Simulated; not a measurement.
# Simulated STM of Cu(100)-(3x1)-Li, hollow site, part 3 of 3

Aim: Tersoff-Hamann images and vacuum spectra of Cu(100)-(3x1)-Li, hollow site.

Plane-wave DFT, PBE-D3(BJ), built-in PAW (the session's first sound run).

So far, work function, upper face (eV): step 2 (relaxing the slab) 2.98; step 3 (images and spectra) 2.97.

## 4. A changed input

Level of this step: plane-wave DFT, PBE-D3(BJ), built-in PAW; Tersoff-Hamann images.

A run with a changed input: it repeats the earlier run that gave the images with kpoints.mp_grid.grid from [8, 24, 1] to [2, 6, 1]; its output block differs too.

input.yaml reads:

```yaml
crystal:
  lattice:
    - [7.6579664403, 0.0, 0.0]
    - [0.0, 2.5526554801, 0.0]
    - [0.0, 0.0, 24.3572602812]
  atoms:
    - { symbol: Cu, position: [0.1666666667, 0.5, 0.3489719247] }
    - { symbol: Cu, position: [0.5000000017, 0.5, 0.3489719247] }
    - { symbol: Cu, position: [0.8333333317, 0.5, 0.3489719247] }
    - { symbol: Cu, position: [1.7e-09, 0.0, 0.4230771393] }
    - { symbol: Cu, position: [0.3333333317, 0.0, 0.4230771393] }
    - { symbol: Cu, position: [0.6666666667, 0.0, 0.4230771393] }
    - { symbol: Cu, position: [0.1666666667, 0.5, 0.4958520266] }
    - { symbol: Cu, position: [0.5009834733, 0.5, 0.4961345278] }
    - { symbol: Cu, position: [0.8323498601, 0.5, 0.4961345278] }
    - { symbol: Cu, position: [-0.0026412325, 0.0, 0.5682892799] }
    - { symbol: Cu, position: [0.3359745659, 0.0, 0.5682892799] }
    - { symbol: Cu, position: [0.6666666667, 0.0, 0.5689561932] }
    - { symbol: Li, position: [0.1666666667, 0.5, 0.6401736987] }
kpoints:
  mp_grid: { grid: [2, 6, 1] }
hamiltonian:
  xc: pbe
  dispersion: d3bj
scf:
  occupations: { method: fermi_dirac, width: 0.05 }
  convergence: { dr2_threshold: 1.0e-09 }
  n_extra_bands: 26
efield:
  axis: 3
  dipole_correction: true
  ramp_position: 0.97
  ramp_width: 0.06
output:
  band_densities: [{ e_range: [-0.4, 0] }, { e_range: [0, 0.4] }]
  write_potential: true
  write_density: true
  volumetric_format: npy
```

On the command line:

```
$ dft run input.yaml --threads 4 --pin off --max-ram 6144MiB --backend cpu --events-out ev --progress --plain --runs-dir out
```

Numbers of over 12 decimals in the logs are rounded to 6 here.

Output:

```text
[...]
Crystal: 13 atoms, lattice volume = 476.139 Å³
Basis set: ecut = 420 eV, 9357 PW (Γ)
Bands: 142, of which v1, the nominal top of the filled ones, is band 116 counted from 1 (115 counted from 0)
Symmetry: 4 space group operations
[...]
k-points: 8 of 12
[...]
SCF iter   1: F=—  HF=-79708.361309 eV  |F-HF|=—  |Δ(HF+E_count)|=         —  Δρ=4.22e-3  dr2=6.72e-1  ethr=1.77e-3  p=0.190 e·Å  D=7.21e-2 V/Å  ΔV_dip=-1.75 eV  dr2_dipole=6.63e-2  V_vac-E_F(+/−)=2.64/4.39 eV  ⟨swp⟩=7.6  Hψ=4874  notcnv=0  defer=85
[...]
SCF iter  17: F=-79708.321019 eV  HF=-79708.321019 eV  |F-HF|=6.40e-10  |Δ(HF+E_count)|=   1.31e-8  Δρ=3.82e-7  dr2=7.50e-10  ethr=1.00e-12  p=0.169 e·Å  D=6.44e-2 V/Å  ΔV_dip=-1.57 eV  dr2_dipole=7.30e-12  V_vac-E_F(+/−)=3.00/4.57 eV  ⟨swp⟩=14.9  Hψ=5682  notcnv=0
SCF 1 converged in 17 iterations: F = -79708.321019 eV  dr2 = 7.50e-10
[...]
SCF converged after 17 iterations
Free energy (F): -79708.321019 eV
[...]
Internal energy: -79708.230689 eV  (E = F + TS)
E sigma→0 (E₀):  -79708.275854 eV
Entropy (-TS):   -0.090330 eV (-6.948 meV/atom)
Fermi energy:    2.583990 eV
Dipole field:    D = 0.064384 V/Å  (p = 0.169415 e·Å, saw-weighted, corrected)
Work function:   Φ+ = 3.0047 eV   Φ− = 4.5729 eV
[...]
--- Band table (eV; the first three rows and the last of 8) ---
  k-point 0: bands = [... 112 lower, 0.9964, 1.0131, 1.0202, 1.0605, 1.4748, 1.7309, 1.9848, 3.0222, ... 22 higher]
  k-point 1: bands = [... 112 lower, 0.9718, 1.0488, 1.2812, 1.2908, 2.3353, 2.6101, 2.8500, 3.8272, ... 22 higher]
  k-point 2: bands = [... 112 lower, 1.2039, 1.7744, 2.5708, 2.5753, 3.7262, 4.4458, 4.6602, 5.3415, ... 22 higher]
  k-point 7: bands = [... 112 lower, 2.6650, 3.2189, 3.3075, 3.3920, 3.5074, 3.7686, 4.7986, 4.9039, ... 22 higher]
--- Band densities, each state counted as filled ---
  window                                       electrons  max residual (eV)  cut levels
  e_range: [-0.4, 0]                            2.333333             3.7e-6           0
  e_range: [0, 0.4]                             2.666667             5.2e-6           0
```

Elapsed: 28 s, on 4 threads of Arm Neoverse V1, shared host; peak memory 1.7 GiB.

| quantity | this run | earlier run | difference |
| --- | --- | --- | --- |
| work function, upper face (eV) | 3.005 | 2.969 | 0.035 |
| work function, lower face (eV) | 4.573 | 4.558 | 0.015 |
| dipole along the normal (e·Å) | 0.1694 | 0.1716 | -0.0022 |
| decay constant at -0.4 V (Å⁻¹) | 0.9300 | 0.9078 | 0.022 |
| decay constant at +0.4 V (Å⁻¹) | 0.9111 | 0.8930 | 0.018 |

What moves beyond 0.01 in its unit (for the dipole 0.5 % and 5e-5 e·Å): work function, upper face (+0.0352 eV), dipole along the normal (-0.00222 e·Å), decay constant at -0.4 V (+0.0222 Å⁻¹), decay constant at +0.4 V (+0.0181 Å⁻¹) and work function, lower face (+0.0147 eV).

The change shows in the results, which are not taken further.

## 5. A changed input: crystal.symmetry = {"detect": false}

Another changed input: it repeats the earlier run that gave the images with crystal.symmetry to detect: false; its output block differs too.

input.yaml, as its differences from that of step 4:

```diff
@@ -19,4 +19,5 @@
     - { symbol: Li, position: [0.1666666667, 0.5, 0.6401736987] }
+  symmetry: { detect: false }
 kpoints:
-  mp_grid: { grid: [2, 6, 1] }
+  mp_grid: { grid: [8, 24, 1] }
 hamiltonian:
```

Output:

```text
[...]
Crystal: 13 atoms, lattice volume = 476.139 Å³
Basis set: ecut = 420 eV, 9357 PW (Γ)
Bands: 142, of which v1, the nominal top of the filled ones, is band 116 counted from 1 (115 counted from 0)
Symmetry: 1 space group operations
k-points: 98 of 192 (time reversal used)
[...]
SCF iter   1: F=—  HF=-79708.676330 eV  |F-HF|=—  |Δ(HF+E_count)|=         —  Δρ=2.64e-3  dr2=3.96e-1  ethr=1.77e-3  p=0.190 e·Å  D=7.21e-2 V/Å  ΔV_dip=-1.75 eV  dr2_dipole=9.07e-2  V_vac-E_F(+/−)=2.74/4.49 eV  ⟨swp⟩=7.3  Hψ=59216  notcnv=0  defer=974
[...]
SCF iter  15: F=-79708.665348 eV  HF=-79708.665348 eV  |F-HF|=1.00e-9  |Δ(HF+E_count)|=   1.58e-8  Δρ=3.15e-7  dr2=3.54e-10  ethr=1.00e-12  p=0.172 e·Å  D=6.52e-2 V/Å  ΔV_dip=-1.59 eV  dr2_dipole=1.71e-12  V_vac-E_F(+/−)=2.97/4.56 eV  ⟨swp⟩=15.8  Hψ=62155  notcnv=0
SCF 1 converged in 15 iterations: F = -79708.665348 eV  dr2 = 3.54e-10
[...]
SCF converged after 15 iterations
Free energy (F): -79708.665348 eV
[...]
Internal energy: -79708.627002 eV  (E = F + TS)
E sigma→0 (E₀):  -79708.646175 eV
Entropy (-TS):   -0.038346 eV (-2.950 meV/atom)
Fermi energy:    2.577361 eV
Dipole field:    D = 0.065226 V/Å  (p = 0.171630 e·Å, saw-weighted, corrected)
Work function:   Φ+ = 2.9695 eV   Φ− = 4.5582 eV
[...]
--- Band table (eV; the first three rows and the last of 98) ---
  k-point 0: bands = [... 112 lower, 1.0729, 1.0958, 1.1162, 1.1372, 1.5072, 1.7873, 2.0557, 3.0211, ... 22 higher]
  k-point 1: bands = [... 112 lower, 1.0693, 1.0913, 1.0930, 1.1366, 1.5968, 1.8652, 2.1278, 3.0847, ... 22 higher]
  k-point 2: bands = [... 112 lower, 1.0713, 1.0883, 1.0981, 1.1389, 1.8057, 2.0650, 2.3197, 3.2574, ... 22 higher]
  k-point 97: bands = [... 112 lower, 2.7594, 3.2992, 3.3998, 3.4285, 3.5606, 3.7954, 4.8779, 4.9764, ... 22 higher]
--- Band densities, each state counted as filled ---
  window                                       electrons  max residual (eV)  cut levels
  e_range: [-0.4, 0]                            1.822917             2.8e-6           0
  e_range: [0, 0.4]                             1.718750             5.6e-5           0
```

Run time: 5.9 min. Hardware: 4 threads; peak memory 4.4 GiB; 23 min of CPU time.

| quantity | this run | earlier run | difference |
| --- | --- | --- | --- |
| work function, upper face (eV) | 2.969 | 2.969 | 1.4e-6 |
| work function, lower face (eV) | 4.558 | 4.558 | -9.5e-7 |
| dipole along the normal (e·Å) | 0.1716 | 0.1716 | -2.5e-7 |
| decay constant at -0.4 V (Å⁻¹) | 0.9078 | 0.9078 | 5.2e-8 |
| decay constant at +0.4 V (Å⁻¹) | 0.8930 | 0.8930 | 5.7e-7 |

Nothing in the table moves by 0.01 in its unit (for the dipole 0.5 % and 5e-5 e·Å).

## 6. What came out

| Quantity | Value |
| --- | --- |
| work function | 2.97 eV |
| filled states, sample bias -0.05 V, setpoint the mean density at 4 Å | corrugation 1.5 Å, highest 1.3 Å off the nearest upper atom (Li) |
| filled states, sample bias -0.4 V, setpoint the mean density at 4 Å | corrugation 1.5 Å, highest 1.3 Å off the nearest upper atom (Li) |
| filled states, sample bias -1.2 V, setpoint the mean density at 4 Å | corrugation 1.3 Å, highest 1.3 Å off the nearest upper atom (Li) |
| empty states, sample bias +0.05 V, setpoint the mean density at 4 Å | corrugation 1.2 Å, highest 1.3 Å off the nearest upper atom (Li) |
| empty states, sample bias +0.4 V, setpoint the mean density at 4 Å | corrugation 1.5 Å, highest 1.3 Å off the nearest upper atom (Li) |
| empty states, sample bias +1.2 V, setpoint the mean density at 4 Å | corrugation 2.0 Å, highest 1.3 Å off the nearest upper atom (Li) |

The bright spots lie over a site between the upper atoms in the filled states and over a site between the upper atoms in the empty states, with corrugations from 1.2 to 2.0 Å. Between 3 and 5 Å the density falls as exp(−2κz) with κ from 0.75 to 0.92 Å⁻¹, so the current drops by a factor of 4.5 to 6.4 per ångström. Windows of 0.1 eV or less hold few states of the mesh, so their images are sensitive to sampling. The Tersoff-Hamann model takes an s-wave tip and leaves out forces between tip and sample. Images nearer than 3 Å are at the edge of what it can describe. The in-plane cell was held at the value typed in, not relaxed.

[Logs are printed without paths, hosts, clocks, repeated set-up lines and the standing remarks that a program may print on its own settings, such as how far it seeks lower states.]

[Hosts, paths, dates, database ids (printed as entryN), source tags and the programs' standing remarks are cut or masked in the printed files.]
